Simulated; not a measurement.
# GaN/AlN: band offsets and transmission through a thin layer

Wanted: offsets, T(E) and decay with thickness for GaN/AlN. The lead is GaN zinc blende(111) and the layer set into it AlN zinc blende(111), on a common net of side 3.217 Å (+0.0 % and +3.4 % against typed lattice constants near PBE's). Layer spacings come from each crystal relaxed along the normal on that net, and the joins take bond lengths estimated from both crystals. The first steps treat the bulk crystals alone. A measured valence offset exists (0.60 eV, GaN higher) and is compared at the end.

Method: PBE DFT, plane waves, PAW files, in the first sound run; inputs show where later runs differ.

## 1. Set-up

Symmetry: F-43m, No. 216, cubic system. Conventional cell: a = 4.550 Å, b = 4.550 Å, c = 4.550 Å, α = 90.00°, β = 90.00°, γ = 90.00°. Nearest to Ga lie 4 N at 1.97 Å. Nearest to N lie 4 Ga at 1.97 Å. Farther neighbours and most contacts between anions are not listed.

## 2. Relaxing along the normal, strain -0.0001, crystal GaN zinc blende(111)

The crystal is held to the common net and relaxed along the normal.

Input file input.yaml:

```yaml
crystal:
  lattice:
    - [3.217, 0.0, 0.0]
    - [-1.6085, 2.786003724, 0.0]
    - [0.0, 0.0, 7.8814070448]
  atoms:
    - { symbol: Ga, position: [0.0, 0.0, 0.0] }
    - { symbol: "N", position: [0.0, 0.0, 0.25] }
    - { symbol: Ga, position: [0.3333333333, 0.6666666667, 0.3333333333] }
    - { symbol: "N", position: [0.3333333333, 0.6666666667, 0.5833333333] }
    - { symbol: Ga, position: [0.6666666667, 0.3333333333, 0.6666666667] }
    - { symbol: "N", position: [0.6666666667, 0.3333333333, 0.9166666667] }
kpoints:
  mp_grid: { grid: [8, 8, 4] }
scf:
  occupations: { method: fixed }
  max_iter: 120
hamiltonian:
  xc: pbe
output: {}
relax:
  f_tol: 0.01
  max_steps: 40
  cell: { fix: [a, b, angles] }
```

On the command line:

```
$ dft run input.yaml --threads 4 --pin off --max-ram 16384MiB --backend cpu --events-out ev --progress --plain --runs-dir out
```

Numbers of over 12 decimals in the logs are rounded to 6 here.

Log:

```text
Engine: dft, x86_64-unknown-linux-gnu
Pseudopotentials: kind: paw
Pseudopotential: Ga, paw, valence charge 13, recommended cutoff 420 eV (normal), Ga.paw
Pseudopotential: N, paw, valence charge 5, recommended cutoff 420 eV (normal), N.paw
Functional definition: PBE
  parameter kappa = 0.804
  parameter beta = 0.066725
  exchange = pbe_x(kappa = kappa, mu = beta*pi^2/3)
  correlation = pbe_c(beta = beta)
Crystal: 6 atoms, lattice volume = 70.638 Å³
Basis set: ecut = 420 eV, 1395 PW (Γ), exchange–correlation on 48×48×108 points (8 copies of the dense FFT grid, shifted against one another)
Bands: 33, of which v1, the nominal top of the filled ones, is band 27 counted from 1 (26 counted from 0)
Symmetry: 18 space group operations
Space group: R3m (ITA 160), of the structure as read, at distance tolerance 4.1e-5 Å
k-points: 35 of 256 (time reversal used)
Non-local potential: Ga, projectors of the file, l = 0: 2, l = 1: 2, l = 2: 3, l = 3: 1
Non-local potential: N, projectors of the file, l = 0: 2, l = 1: 2, l = 2: 1
PAW form: soft (Blöchl's): semilocal exchange-correlation on the pseudo side does not see the compensation charge
PAW one-centre angular grid: Ga, 590 points (default); XC on 64 Gauss nodes
PAW one-centre angular grid: N, 110 points (default); XC on 64 Gauss nodes
Initial density: superposition of atomic densities (neutral atoms: chi_scale 0, normalization atom), corrected by the library's trained network
Initial wavefunctions: pseudopotential atomic-orbital guess
Functional: x = pbe(κ = 0.804, μ = 0.219515), c = pbe(β = 0.066725)
SCF iter   1: F=—  HF=-12503.722164 eV  |F-HF|=—  |Δ(HF+E_count)|=         —  Δρ=6.66e-4  dr2=1.47e-4  ethr=1.77e-3  ⟨swp⟩=4.8  Hψ=3728  notcnv=0  defer=116
preconditioner: auto → Resta (q_TF=auto, 2.609 Å⁻¹)  ε∞=5.0  [insulator: Δε(μ)=1.531 eV  Ē_g=16.318 eV  n_scr=24 (ndim 8)  ℏωp=32.5 eV  f_vac=0.001  ε∞_Penn≈5.0]
SCF iter   2: F=—  HF=-12503.722843 eV  |F-HF|=—  |Δ(HF+E_count)|=   6.79e-4  Δρ=3.83e-4  dr2=4.19e-5  ethr=2.73e-7  ⟨swp⟩=2.9  Hψ=2644  notcnv=0  defer=135
SCF iter   3: F=—  HF=-12503.722986 eV  |F-HF|=—  |Δ(HF+E_count)|=   1.44e-4  Δρ=1.87e-4  dr2=1.16e-5  ethr=7.75e-8  ⟨swp⟩=2.0  Hψ=1832  notcnv=0  defer=20
automatic band count: iteration 3 solves 32 bands in place of 33: the levels show a gap, and the empty bands left out lie too high to hold charge; the band table lists the bands solved (type scf.n_extra_bands for more)
SCF iter   4: F=—  HF=-12503.723035 eV  |F-HF|=—  |Δ(HF+E_count)|=   4.88e-5  Δρ=4.48e-5  dr2=1.33e-6  ethr=2.14e-8  ⟨swp⟩=2.0  Hψ=2043  notcnv=0  defer=102
SCF iter   5: F=—  HF=-12503.723037 eV  |F-HF|=—  |Δ(HF+E_count)|=   1.62e-6  Δρ=1.64e-5  dr2=1.16e-7  ethr=2.46e-9  ⟨swp⟩=2.0  Hψ=1986  notcnv=0  defer=104
SCF iter   6: F=-12503.723037 eV  HF=-12503.723037 eV  |F-HF|=4.69e-9  |Δ(HF+E_count)|=   1.65e-7  Δρ=4.68e-6  dr2=1.50e-8  ethr=1.85e-10  ⟨swp⟩=4.0  Hψ=3759  notcnv=0
SCF 1 converged in 6 iterations: F = -12503.723037 eV  dr2 = 1.50e-8
  greatest PAW one-centre occupation: 0.995 electrons in one spin orbital (limit 2), on the Ga atom at site 4 (counted from 0), in its partial waves of l = 2
relax step   1: F+E_penalty+E_count = -12503.72303710 eV  Δ(F+E_penalty+E_count) = +0.000e0 eV  max|allowed force component| = 1.246e-3 eV/Å  Δτ_max = 0.0000 Å  P = -0.148 GPa  Ω = 70.638 Å³  fix = [a, b, alpha, beta, gamma]  reactions: a -0.125, b -0.125 GPa  (6 SCF iters, dr2 threshold 1.00e-7 eV, accepted)
Crystal: 6 atoms, lattice volume = 70.609 Å³
Initial density: handed on by an earlier stage of this run
Initial wavefunctions: those handed on with the density
iter 1 solved again at ethr=9.20e-9 eV; its pass at ethr=3.10e-3 eV (dr2=4.97e-6 eV) is discarded
SCF iter   1: F=—  HF=-12503.723127 eV  |F-HF|=—  |Δ(HF+E_count)|=         —  Δρ=9.43e-5  dr2=5.19e-6  ethr=9.20e-9  ⟨swp⟩=2.1  Hψ=4498  notcnv=0
automatic band count: iteration 1 solves 31 bands in place of 33: the levels show a gap, and the empty bands left out lie too high to hold charge; the band table lists the bands solved (type scf.n_extra_bands for more)
preconditioner: auto → Resta (q_TF=auto, 2.609 Å⁻¹)  ε∞=5.3  [insulator: Δε(μ)=1.537 eV  Ē_g=15.599 eV  n_scr=24 (ndim 8)  ℏωp=32.5 eV  f_vac=0.003  ε∞_Penn≈5.3]
SCF iter   2: F=—  HF=-12503.723147 eV  |F-HF|=—  |Δ(HF+E_count)|=   2.06e-5  Δρ=3.51e-5  dr2=4.56e-7  ethr=9.20e-9  ⟨swp⟩=2.0  Hψ=1401  notcnv=0
SCF iter   3: F=—  HF=-12503.723147 eV  |F-HF|=—  |Δ(HF+E_count)|=   4.56e-8  Δρ=1.54e-5  dr2=1.18e-7  ethr=1.74e-10  ⟨swp⟩=4.0  Hψ=3759  notcnv=0
SCF iter   4: F=-12503.723147 eV  HF=-12503.723147 eV  |F-HF|=5.75e-10  |Δ(HF+E_count)|=   8.08e-9  Δρ=2.73e-6  dr2=4.62e-9  ethr=1.74e-10  ⟨swp⟩=4.0  Hψ=3651  notcnv=0
SCF 2 converged in 4 iterations: F = -12503.723147 eV  dr2 = 4.62e-9
relax step   2: F+E_penalty+E_count = -12503.72314721 eV  Δ(F+E_penalty+E_count) = -1.101e-4 eV  max|allowed force component| = 2.046e-3 eV/Å  Δτ_max = 0.0002 Å  P = -0.076 GPa  Ω = 70.609 Å³  energy of the carried Pulay correction = +9.036e-5 eV  fix = [a, b, alpha, beta, gamma]  reactions: a -0.091, b -0.091 GPa  (4 SCF iters, dr2 threshold 9.37e-8 eV, accepted)
Initial wavefunctions: pseudopotential atomic-orbital guess (no wavefunctions were taken with the density)
iter 1 solved again at ethr=1.66e-8 eV; its pass at ethr=3.10e-3 eV (dr2=8.96e-6 eV) is discarded
SCF iter   1: F=—  HF=-12503.723064 eV  |F-HF|=—  |Δ(HF+E_count)|=         —  Δρ=3.73e-6  dr2=5.81e-9  ethr=1.66e-8  ⟨swp⟩=3.1  Hψ=6981  notcnv=0  defer=136
preconditioner: auto → Resta (q_TF=auto, 2.609 Å⁻¹)  ε∞=5.0  [insulator: Δε(μ)=1.536 eV  Ē_g=16.326 eV  n_scr=24 (ndim 8)  ℏωp=32.5 eV  f_vac=0.003  ε∞_Penn≈5.0]
SCF iter   2: F=—  HF=-12503.723087 eV  |F-HF|=—  |Δ(HF+E_count)|=   2.32e-5  Δρ=2.13e-6  dr2=2.21e-9  ethr=1.08e-11  ⟨swp⟩=2.7  Hψ=2115  notcnv=0  defer=55
SCF iter   3: F=—  HF=-12503.723087 eV  |F-HF|=—  |Δ(HF+E_count)|=   1.19e-9  Δρ=1.17e-6  dr2=7.95e-10  ethr=4.09e-12  ⟨swp⟩=2.3  Hψ=2061  notcnv=0  defer=55
SCF iter   4: F=-12503.723087 eV  HF=-12503.723087 eV  |F-HF|=1.82e-11  |Δ(HF+E_count)|=  8.99e-10  Δρ=2.77e-7  dr2=2.73e-11  ethr=1.00e-12  ⟨swp⟩=2.9  Hψ=4488  notcnv=0
SCF 3 converged in 4 iterations: F = -12503.723087 eV  dr2 = 2.73e-11
relax step   3: F+E_penalty+E_count = -12503.72308727 eV  Δ(F+E_penalty+E_count) = +5.995e-5 eV  max|allowed force component| = 2.029e-3 eV/Å  Δτ_max = 0.0000 Å  P = -0.078 GPa  Ω = 70.609 Å³  fix = [a, b, alpha, beta, gamma]  reactions: a -0.092, b -0.092 GPa  stress off target by 4.87e-2 GPa on what of the cell is left free  SCF on the basis re-selected at this cell (its energy is not comparable with the rows above)  (4 SCF iters)
basis re-selected at this cell: Δ(F+E_penalty+E_count) = +5.995e-5 eV, ΔP = -0.002 GPa vs the last step (what re-selecting the basis moved, of the pressure what is left beyond the Pulay correction that the steps carried, after the strain that the cell walked since its last selection, with what the two solves' SCF thresholds leave and, on support functions, any second-order correction that the steps lacked; it is no m [...]
SCF converged after 4 iterations
Free energy (F): -12503.723087 eV
Harris-Foulkes:  -12503.723087 eV  (|F-HF|=1.82e-11)
Internal energy: -12503.723087 eV  (E = F + TS)
E sigma→0 (E₀):  -12503.723087 eV
Fermi energy:    9.233075 eV
--- Per-component energies (eV) ---
  E_band       = -37.113129
  E_kinetic    = 737.952329
  E_local      = -5915.418322  (includes V_loc(G=0)·N_el)
  E_nonlocal   = 1422.688785
  E_hartree    = 2715.370454
  E_xc         = -385.197040
  E_vxc        = -400.807330  (∫ρ·V_xc dr)
  E_paw        = -6360.963702  (= ΣΔE_a)
  E_vpaw       = -1312.269544  (= ΣTr[D̂ρ^β])
  E_aug_tail   = 0.000095  (compensation charges beyond the density's cutoff)
  E_ewald      = -4718.155687
  E_smearing   = -0.000000  (= −TS)
  E_closure    = -0.000000  (closes the sum)
  Σ components = -12503.723087   (vs F -12503.723087, Δ=0.00e0)
--- Forces (eV/Å), atoms counted from 1 ---
  atom   1  Ga    -0.00000000     0.00000000     0.00202836
  atom   2  N     -0.00000000    -0.00000000    -0.00202870
  atom   3  Ga     0.00000000     0.00000000     0.00202836
  atom   4  N      0.00000000    -0.00000000    -0.00202870
  atom   5  Ga     0.00000000     0.00000000     0.00202836
  atom   6  N     -0.00000000    -0.00000000    -0.00202870
  max |Σ_I F_I| component: 1.05e-6 eV/Å
--- Stress (GPa, compression-positive) ---
       -0.092186       0.000000       0.000000
       -0.000000      -0.092186       0.000000
        0.000000       0.000000      -0.048671
  P = ⅓ Tr σ = -0.0777 GPa (-0.777 kbar)
--- Relaxed structure (2 steps of the walk, 2 accepted, 1 SCFs on fresh bases) ---
  F+E_penalty+E_count = -12503.72308727 eV   max|allowed force component| = 2.029e-3 eV/Å   (the final SCF, on the basis selected at the relaxed cell)
  cell:  # Å, volume = 70.6088 Å³
    - [3.217000, 0, 0]
    - [-1.608500, 2.786004, 0]
    - [0, 0, 7.878188]
  atoms:
    - { symbol: Ga, position: [0, 0, -2.3200637624114523e-5] }
    - { symbol: N, position: [0, 0, 0.250023] }
    - { symbol: Ga, position: [0.333333, 0.666667, 0.333310] }
    - { symbol: N, position: [0.333333, 0.666667, 0.583357] }
    - { symbol: Ga, position: [0.666667, 0.333333, 0.666643] }
    - { symbol: N, position: [0.666667, 0.333333, 0.916690] }
```

The job ended after 3.5 s (4 threads of AMD EPYC 9R14 (Zen 4), shared host; peak memory 0.44 GiB).

Little changed from the start: no atom moved by 0.005 Å and no cell edge by 0.1 %.

This step gave:

```
free energy  : -12503.7231 eV
Fermi energy : 9.233 eV
pressure     : -0.07768 GPa
```

## 3. Band edges, strain -0.0001, crystal GaN zinc blende(111)

The band edges of this cell are searched, off the mesh as well.

Input file input.yaml:

```yaml
crystal:
  lattice:
    - [3.217, 0.0, 0.0]
    - [-1.6085, 2.786003724, 0.0]
    - [0.0, 0.0, 7.8781877498]
  atoms:
    - { symbol: Ga, position: [0.0, 0.0, -2.32006e-05] }
    - { symbol: "N", position: [0.0, 0.0, 0.2500232006] }
    - { symbol: Ga, position: [0.3333333333, 0.6666666667, 0.3333101327] }
    - { symbol: "N", position: [0.3333333333, 0.6666666667, 0.583356534] }
    - { symbol: Ga, position: [0.6666666667, 0.3333333333, 0.666643466] }
    - { symbol: "N", position: [0.6666666667, 0.3333333333, 0.9166898673] }
kpoints:
  mp_grid: { grid: [12, 12, 4] }
  band_path: { path: [VBM, CBM], npoints: 24 }
scf:
  occupations: { method: fixed }
  max_iter: 120
hamiltonian:
  xc: pbe
output:
  eigenvalues: true
checkpoint:
  write: GaN.run
  compress: false
  write_wavefunctions: false
```

Log:

```text
[...]
Crystal: 6 atoms, lattice volume = 70.609 Å³
Basis set: ecut = 420 eV, 1395 PW (Γ)
Bands: 33, of which v1, the nominal top of the filled ones, is band 27 counted from 1 (26 counted from 0)
Symmetry: 18 space group operations
[...]
k-points: 69 of 576 (time reversal used)
[...]
SCF iter   1: F=—  HF=-12503.723375 eV  |F-HF|=—  |Δ(HF+E_count)|=         —  Δρ=6.76e-4  dr2=1.59e-4  ethr=1.77e-3  ⟨swp⟩=4.9  Hψ=7329  notcnv=0  defer=213
[...]
SCF iter   6: F=-12503.724211 eV  HF=-12503.724211 eV  |F-HF|=6.33e-9  |Δ(HF+E_count)|=   1.77e-7  Δρ=4.80e-6  dr2=1.58e-8  ethr=1.85e-10  ⟨swp⟩=7.4  Hψ=6609  notcnv=0
SCF 1 converged in 6 iterations: F = -12503.724211 eV  dr2 = 1.58e-8
[...]
NSCF: frozen V_eff on 34 k-points
[...]
SCF converged after 6 iterations
Free energy (F): -12503.724211 eV
[...]
Internal energy: -12503.724211 eV  (E = F + TS)
E sigma→0 (E₀):  -12503.724211 eV
Fermi energy:    9.232817 eV
[...]
--- Band table (eV; the first three rows and the last of 69) ---
  k-point 0: bands = [... 23 lower, 8.5048, 9.2307, 9.2307, 9.2328, 10.7694, 13.5096, 13.5096, 17.7195, ... 2 higher]
  k-point 1: bands = [... 23 lower, 8.7278, 8.7278, 9.1581, 9.1581, 11.4544, 13.1169, 13.6495, 17.7717, ... 2 higher]
  k-point 2: bands = [... 23 lower, 8.9686, 8.9686, 8.9686, 8.9686, 12.3989, 12.3989, 13.6766, 17.8128, ... 2 higher]
  k-point 68: bands = [... 23 lower, 5.6266, 6.9466, 6.9466, 6.9466, 15.6935, 15.6935, 15.6935, 16.5105, ... 2 higher]
```

Run time: 4.2 s. Hardware: 4 threads; peak memory 0.46 GiB; 15 s of CPU time.

This step gave:

```yaml
free_energy: -12503.7242 eV
gap_on_the_k_mesh: 1.537 eV
gap_on_path: 1.537 eV, by band count; negative where bands overlap
edge_places_on_path: 0, 0 1/A along the path
```

Levels at VBM (eV): -5.26, -5.26, -0.73, -0.73, -0.73, -0.73, 0.00, 0.00, 0.00, 1.54, 4.28, 4.28.

The searched edges give 1.54 eV, as on the mesh.

[end of part 1 of 5]

[Logs are printed without paths, hosts, clocks, repeated set-up lines and the standing remarks that a program may print on its own settings, such as how far it seeks lower states.]

[Hosts, paths, dates, database ids (printed as entryN), source tags and the programs' standing remarks are cut or masked in the printed files.]
